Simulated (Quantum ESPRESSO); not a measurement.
# Sr (Strontium): phonons by linear response, part 2 of 3

How does Sr (Strontium) vibrate, and is this structure a minimum?

Quantum ESPRESSO 7.5; DFT LDA, scalar-relativistic, plane waves, PseudoDojo norm-conserving pseudopotentials.

So far. Step 2 (A first look): A gap of 0.097 eV on this mesh is too small to trust, so smearing is kept; the start stands at -1.5 GPa. Step 4 (Ground state): The cell stands at 0.044 GPa, close enough for phonons. The relaxed cell has a = 5.786 Å (conventional setting).

## (5) Linear response on the mesh

Linear response treats each wavevector in the unit cell, with no supercell; the 4×4×4 mesh fixes the range of the force constants to be had.

File ph.in:

```
phonons
 &inputph
    prefix='x',
    outdir='./tmp',
    fildyn='x.dyn',
    tr2_ph=1.0d-18,
    alpha_mix(1)=0.4,
    nmix_ph=8,
    ldisp=.true.,
    nq1=4,
    nq2=4,
    nq3=4,
 /
```

Started as:

```console
$ OMP_NUM_THREADS=1 mpirun -n 4 ph.x -nk 4 -in ph.in > ph.out
```

What it wrote:

```text
[banners, grids, parts of the stress and lines that vanish by symmetry left out]
[banner, memory and clock lines left out]
Program PHONON v.7.5

     ./tmp/x.save/

     IMPORTANT: XC functional enforced from input :
     Exchange-correlation= PW
                           (   1   4   0   0   0   0   0)
     Any further DFT definition will be discarded
     Please, verify this is what you really want

     G-vector sticks info

     Reading collected, re-writing distributed wavefunctions in ./tmp/

     Dynamical matrices for ( 4, 4, 4)  uniform grid of q-points
     (   8 q-points):
       N         xq(1)         xq(2)         xq(3)
       1   0.000000000   0.000000000   0.000000000
       2  -0.176776695   0.176776695  -0.176776695
       3   0.353553391  -0.353553391   0.353553391
       4   0.000000000   0.353553391   0.000000000
[...]
Number and degeneracy of irreps per q-point
       N         xq(1)         xq(2)         xq(3)   N irreps
       1   0.000000000   0.000000000   0.000000000       1
        3
       2  -0.176776695   0.176776695  -0.176776695       2
        1   2
       3   0.353553391  -0.353553391   0.353553391       2
        1   2
       4   0.000000000   0.353553391   0.000000000       2
        1   2
       5   0.530330086  -0.176776695   0.530330086       3
     No degeneracy
       6   0.353553391   0.000000000   0.353553391       3
     No degeneracy
       7   0.000000000  -0.707106781   0.000000000       2
        1   2
       8  -0.353553391  -0.707106781   0.000000000       2
        1   2

     Calculation of q =    0.0000000   0.0000000   0.0000000

     phonons

     bravais-lattice index     =            0
     lattice parameter (alat)  =       7.7315  a.u.
     unit-cell volume          =     326.7938 (a.u.)^3
     number of atoms/cell      =            1
     number of atomic types    =            1
     kinetic-energy cut-off    =      75.0000  Ry
     charge density cut-off    =     300.0000  Ry
     convergence threshold     =      1.0E-18
     beta                      =       0.4000
     number of iterations used =            8
     Exchange-correlation= PW
                           (   1   4   0   0   0   0   0)

     celldm(1)=    7.73148  celldm(2)=    0.00000  celldm(3)=    0.00000
     celldm(4)=    0.00000  celldm(5)=    0.00000  celldm(6)=    0.00000

     crystal axes: (cart. coord. in units of alat)
               a(1) = ( -0.7071  0.0000  0.7071 )
               a(2) = (  0.0000  0.7071  0.7071 )
               a(3) = ( -0.7071  0.7071  0.0000 )

     reciprocal axes: (cart. coord. in units 2 pi/alat)
               b(1) = ( -0.7071 -0.7071  0.7071 )
               b(2) = (  0.7071  0.7071  0.7071 )
               b(3) = ( -0.7071  0.7071 -0.7071 )

     Atoms inside the unit cell:

     Cartesian axes

     site n.  atom      mass           positions (alat units)
        1  Sr     87.6200   tau(    1) = (    0.00000    0.00000    0.00000  )

     Computing dynamical matrix for
                    q = (   0.0000000   0.0000000   0.0000000 )

     49 Sym.Ops. (with q -> -q+G )

     G cutoff =  454.2421  (  28763 G-vectors)     FFT grid: ( 45, 45, 45)

     number of k points=    72  Gaussian smearing, width (Ry)=  0.0020

     PseudoPot. # 1 for Sr read from file:
     ./pseudo/Sr.upf
     Pseudo is Norm-conserving + core correction, Zval = 10.0

     Mode symmetry, O_h (m-3m)  point group:

     Atomic displacements:
     There are    1 irreducible representations

     Representation     1      3 modes -  To be done

     Alpha used in Ewald sum =   2.8000

     Representation #   1 modes #   1   2   3

     Self-consistent Calculation
      iter #   1   av.it.:   6.2
      thresh= 1.000E-02 alpha_mix =  0.400 |ddv_scf|^2 =  3.631E-07
      iter #   2   av.it.:  10.2
      thresh= 6.025E-05 alpha_mix =  0.400 |ddv_scf|^2 =  2.769E-08
      iter #   3   av.it.:  10.4
      thresh= 1.664E-05 alpha_mix =  0.400 |ddv_scf|^2 =  8.022E-10
      iter #   4   av.it.:  11.0
      thresh= 2.832E-06 alpha_mix =  0.400 |ddv_scf|^2 =  1.996E-12
[...]
End of self-consistent calculation

     Convergence has been achieved

     Number of q in the star =    1
     List of q in the star:
[...]
Diagonalizing the dynamical matrix

     q = (    0.000000000   0.000000000   0.000000000 )

 **************************************************************************
     freq (    1) =      -0.001413 [THz] =      -0.047141 [cm-1]
     freq (    2) =      -0.001413 [THz] =      -0.047141 [cm-1]
     freq (    3) =      -0.001413 [THz] =      -0.047141 [cm-1]
 **************************************************************************

     Mode symmetry, O_h (m-3m)  point group:

     freq (   1-   3) =         -0.0  [cm-1]   --> T_1u G_15  G_4- I

     Calculation of q =   -0.1767767   0.1767767  -0.1767767
     [... set-up and bands at k+q left out ...]

     Mode symmetry, C_3v (3m)   point group:

     Atomic displacements:
     There are    2 irreducible representations

     Representation     1      1 modes -  To be done

     Representation     2      2 modes -  To be done

     Message from routine init_vloc:
     Interpolation table for Vloc re-allocated

     Alpha used in Ewald sum =   2.8000

     Representation #   1 mode #   1

     Self-consistent Calculation

[...]
[... iterations left out ...]
[...]
End of self-consistent calculation

     Convergence has been achieved

     Representation #   2 modes #   2   3

     Self-consistent Calculation

[...]
[... iterations left out ...]
[...]
End of self-consistent calculation

     Convergence has been achieved

     Number of q in the star =    8
     List of q in the star:
[...]
Diagonalizing the dynamical matrix

     q = (   -0.176776695   0.176776695  -0.176776695 )

 **************************************************************************
     freq (    1) =       1.076094 [THz] =      35.894619 [cm-1]
     freq (    2) =       1.076094 [THz] =      35.894619 [cm-1]
     freq (    3) =       2.259567 [THz] =      75.371052 [cm-1]
 **************************************************************************

     Mode symmetry, C_3v (3m)   point group:

     freq (   1-   2) =         35.9  [cm-1]   --> E    L_3
     freq (   3-   3) =         75.4  [cm-1]   --> A_1  L_1

     Calculation of q =    0.3535534  -0.3535534   0.3535534
     [... set-up and bands at k+q left out ...]

     Mode symmetry, D_3d (-3m)  point group:

     Atomic displacements:
     There are    2 irreducible representations

     Representation     1      1 modes -  To be done

[...]
Alpha used in Ewald sum =   2.8000

     Representation #   1 mode #   1

     Self-consistent Calculation

[...]
[... iterations left out ...]
[...]
End of self-consistent calculation

     Convergence has been achieved

     Representation #   2 modes #   2   3

[...]
[... iterations left out ...]
[...]
Convergence has been achieved

     Number of q in the star =    4
     List of q in the star:
[...]
Diagonalizing the dynamical matrix

     q = (    0.353553391  -0.353553391   0.353553391 )

[...]
freq (    1) =       1.590827 [THz] =      53.064264 [cm-1]
     freq (    2) =       1.590827 [THz] =      53.064264 [cm-1]
     freq (    3) =       3.123716 [THz] =     104.195934 [cm-1]
[...]
Mode symmetry, D_3d (-3m)  point group:

     freq (   1-   2) =         53.1  [cm-1]   --> E_u  L_3'
     freq (   3-   3) =        104.2  [cm-1]   --> A_2u L_2'

     Calculation of q =    0.0000000   0.3535534   0.0000000
     [... set-up and bands at k+q left out ...]

     Mode symmetry, C_4v (4mm)  point group:

     Atomic displacements:
     There are    2 irreducible representations

[...]
Alpha used in Ewald sum =   2.8000

     Representation #   1 mode #   1

[...]
Convergence has been achieved

     Representation #   2 modes #   2   3

[...]
Convergence has been achieved

     Number of q in the star =    6
     List of q in the star:
[...]
Diagonalizing the dynamical matrix

     q = (    0.000000000   0.353553391   0.000000000 )

[...]
freq (    1) =       1.738250 [THz] =      57.981785 [cm-1]
     freq (    2) =       1.738250 [THz] =      57.981785 [cm-1]
     freq (    3) =       2.203657 [THz] =      73.506078 [cm-1]
[...]
Mode symmetry, C_4v (4mm)  point group:

     freq (   1-   2) =         58.0  [cm-1]   --> E    G_5 D_5
     freq (   3-   3) =         73.5  [cm-1]   --> A_1  G_1 D_1

     Calculation of q =    0.5303301  -0.1767767   0.5303301
     [... set-up and bands at k+q left out ...]

     Mode symmetry, C_s (m)     point group:

     Atomic displacements:
     There are    3 irreducible representations

[...]
Alpha used in Ewald sum =   2.8000

     Representation #   1 mode #   1

[...]
Convergence has been achieved

[...]
Convergence has been achieved

[...]
Convergence has been achieved

     Number of q in the star =   24
     List of q in the star:
[...]
Diagonalizing the dynamical matrix

     q = (    0.530330086  -0.176776695   0.530330086 )

[...]
freq (    1) =       2.061361 [THz] =      68.759604 [cm-1]
     freq (    2) =       2.288676 [THz] =      76.342026 [cm-1]
     freq (    3) =       3.110101 [THz] =     103.741813 [cm-1]
[...]
Mode symmetry, C_s (m)     point group:

     freq (   1-   1) =         68.8  [cm-1]   --> A''
     freq (   2-   2) =         76.3  [cm-1]   --> A'
     freq (   3-   3) =        103.7  [cm-1]   --> A'

     Calculation of q =    0.3535534   0.0000000   0.3535534
     [... set-up and bands at k+q left out ...]

     Mode symmetry, C_2v (mm2)  point group:

     Atomic displacements:
     There are    3 irreducible representations

[...]
Alpha used in Ewald sum =   2.8000

[...]
Convergence has been achieved

[...]
Convergence has been achieved

[...]
Convergence has been achieved

     Number of q in the star =   12
     List of q in the star:
[...]
Diagonalizing the dynamical matrix

     q = (    0.353553391   0.000000000   0.353553391 )

[...]
freq (    1) =       1.413903 [THz] =      47.162712 [cm-1]
     freq (    2) =       2.404798 [THz] =      80.215429 [cm-1]
     freq (    3) =       2.781230 [THz] =      92.771848 [cm-1]
[...]
Mode symmetry, C_2v (mm2)  point group:

     freq (   1-   1) =         47.2  [cm-1]   --> B_1  D_3  S_3
     freq (   2-   2) =         80.2  [cm-1]   --> B_2  D_4  S_4
     freq (   3-   3) =         92.8  [cm-1]   --> A_1  D_1  S_1

     Calculation of q =    0.0000000  -0.7071068   0.0000000
     [... set-up and bands at k+q left out ...]

     Mode symmetry, D_4h(4/mmm) point group:

     Atomic displacements:
     There are    2 irreducible representations

[...]
Alpha used in Ewald sum =   2.8000

     Representation #   1 mode #   1

[...]
Convergence has been achieved

     Representation #   2 modes #   2   3

[...]
Convergence has been achieved

     Number of q in the star =    3
     List of q in the star:
[...]
Diagonalizing the dynamical matrix

     q = (    0.000000000  -0.707106781   0.000000000 )

[...]
freq (    1) =       2.417859 [THz] =      80.651111 [cm-1]
     freq (    2) =       2.417859 [THz] =      80.651111 [cm-1]
     freq (    3) =       3.389361 [THz] =     113.056917 [cm-1]
[...]
Mode symmetry, D_4h(4/mmm) point group:

     freq (   1-   2) =         80.7  [cm-1]   --> E_u  X_5' M_5'
     freq (   3-   3) =        113.1  [cm-1]   --> A_2u X_4' M_4'

     Calculation of q =   -0.3535534  -0.7071068   0.0000000
     [... set-up and bands at k+q left out ...]

     Mode symmetry, D_2d (-42m) point group:

     Atomic displacements:
     There are    2 irreducible representations

     Representation     1      1 modes -  To be done

     Representation     2      2 modes -  To be done

     Alpha used in Ewald sum =   2.8000

     Representation #   1 mode #   1

     Self-consistent Calculation

[...]
[... iterations left out ...]
[...]
End of self-consistent calculation

     Convergence has been achieved

     Representation #   2 modes #   2   3

     Self-consistent Calculation

      iter #   1   av.it.:   6.6
      thresh= 1.000E-02 alpha_mix =  0.400 |ddv_scf|^2 =  6.239E-06

      [... iterations left out ...]
      iter #  10   av.it.:  10.5
      thresh= 1.751E-10 alpha_mix =  0.400 |ddv_scf|^2 =  6.494E-21

     End of self-consistent calculation

     Convergence has been achieved

     Number of q in the star =    6
     List of q in the star:
[...]
5  -0.707106781  -0.353553391  -0.000000000
          6   0.000000000  -0.353553391  -0.707106781

     Diagonalizing the dynamical matrix

     q = (   -0.353553391  -0.707106781   0.000000000 )

 **************************************************************************
     freq (    1) =       2.159902 [THz] =      72.046580 [cm-1]
     freq (    2) =       2.977120 [THz] =      99.306034 [cm-1]
     freq (    3) =       2.977120 [THz] =      99.306034 [cm-1]
 **************************************************************************

     Mode symmetry, D_2d (-42m) point group:

     freq (   1-   1) =         72.0  [cm-1]   --> B_2  X_3  W_2
     freq (   2-   3) =         99.3  [cm-1]   --> E    X_5  W_3


[key lines of the parts left out:]
the Fermi energy is     5.8719 ev
```

Run time: 37 min. Hardware: 4 MPI ranks of Intel Xeon Platinum 8488C (Sapphire Rapids), shared host.

Numbers from this step:

```
largest acoustic frequency at the zone centre before the sum rule  : -0.05 cm⁻¹
lowest mode on the q mesh (acoustic ones at the zone centre apart) : 35.89 cm⁻¹
```

Frequencies (cm⁻¹) at each irreducible wavevector; negative means imaginary. Frequencies by wavevector:

```csv
q (fractions),star,mode 1,mode 2,mode 3
0 0 0,1,-0.05,-0.05,-0.05
0 0 0.25,8,35.89,35.89,75.37
0 0 -0.5,4,53.06,53.06,104.2
0 0.25 0.25,6,57.98,57.98,73.51
0 0.25 -0.5,24,68.76,76.34,103.7
0 0.25 -0.25,12,47.16,80.22,92.77
0 -0.5 -0.5,3,80.65,80.65,113.1
0.25 -0.5 -0.25,6,72.05,99.31,99.31
```

The acoustic modes at Γ come out as far as 0.1 cm⁻¹ from zero, where they should vanish, a small numerical error.

## (6) Force constants in real space

The dynamical matrices of the mesh are Fourier-transformed to force constants in real space.

File q2r.in:

```
 &input
    fildyn='x.dyn',
    zasr='simple',
    flfrc='x.fc',
 /
```

Started as:

```console
$ q2r.x < q2r.in > q2r.out
```

What it wrote:

```text
[banners, grids, parts of the stress and lines that vanish by symmetry left out]
[banner, memory and clock lines left out]
Program Q2R v.7.5

  reading grid info from file x.dyn0

  reading force constants from file x.dyn1
  Dielectric Tensor not found
  nqs=            1
 q=   0.00000000  0.00000000  0.00000000
  reading force constants from file x.dyn2
  nqs=            8
 q=  -0.17677670  0.17677670 -0.17677670
[...]
reading force constants from file x.dyn7
  nqs=            3
[...]
reading force constants from file x.dyn8
  nqs=            6
[...]
q=  -0.70710678 -0.35355339 -0.00000000
 q=   0.00000000 -0.35355339 -0.70710678

      q-space grid ok, #points =   64

      fft-check success (sum of imaginary terms < 10^-12)
```

It took 0.81 s on 1 thread.

## (7) Interpolated phonon bands

From the force constants any wavevector is cheap; points of the mesh come back as solved, but for the sum rule and, in polar crystals, the LO-TO term at Γ; the rest is interpolation.

File matdyn.in:

```
 &input
    asr='simple',
    flfrc='x.fc',
    flfrq='x.freq',
    flvec='x.modes',
    q_in_band_form=.true.,
    q_in_cryst_coord=.true.,
 /
8
  0.0000000   0.0000000   0.0000000  12  ! GAMMA
 -0.0000000   0.5000000   0.5000000  12  ! X
 -0.0000000   0.6250000   0.3750000   1  ! U
 -0.3750000   0.3750000  -0.0000000  12  ! K
  0.0000000   0.0000000   0.0000000  12  ! GAMMA
 -0.0000000   0.5000000  -0.0000000  12  ! L
 -0.2500000   0.5000000   0.2500000  12  ! W
 -0.0000000   0.5000000   0.5000000   1  ! X
```

Started as:

```console
$ matdyn.x -in matdyn.in > matdyn.out
```

What it wrote:

```text
[banner, memory and clock lines left out]
Program MATDYN v.7.5

 mass for atomic type   1 not given; uses mass from file x.fc
     Message from routine matdyn:
     Z* not found in file x.fc, TO-LO splitting at q=0 will be absent!
     Message from routine matdyn:
     Z* not found in file x.fc, TO-LO splitting at q=0 will be absent!

Note: The following floating-point exceptions are signalling: IEEE_UNDERFLOW_FLAG
```

It took 0.77 s on 1 thread.

This step gave:

```yaml
lowest_frequency_on_the_path: 0 cm⁻¹
mean_frequency: 74.3 cm⁻¹
debye_temperature_second_moment: 144 K
logarithmic_mean_frequency: 70.4 cm⁻¹
```

(Part 2 of 3 ends here.)

[Host names and launcher messages were left out of these logs when they were recorded.]

[Logs are printed without paths, hosts, clocks, repeated set-up lines and the standing remarks that a program may print on its own settings, such as how far it seeks lower states.]

[Hosts, paths, dates, database ids (printed as entryN), source tags and the programs' standing remarks are cut or masked in the printed files.]
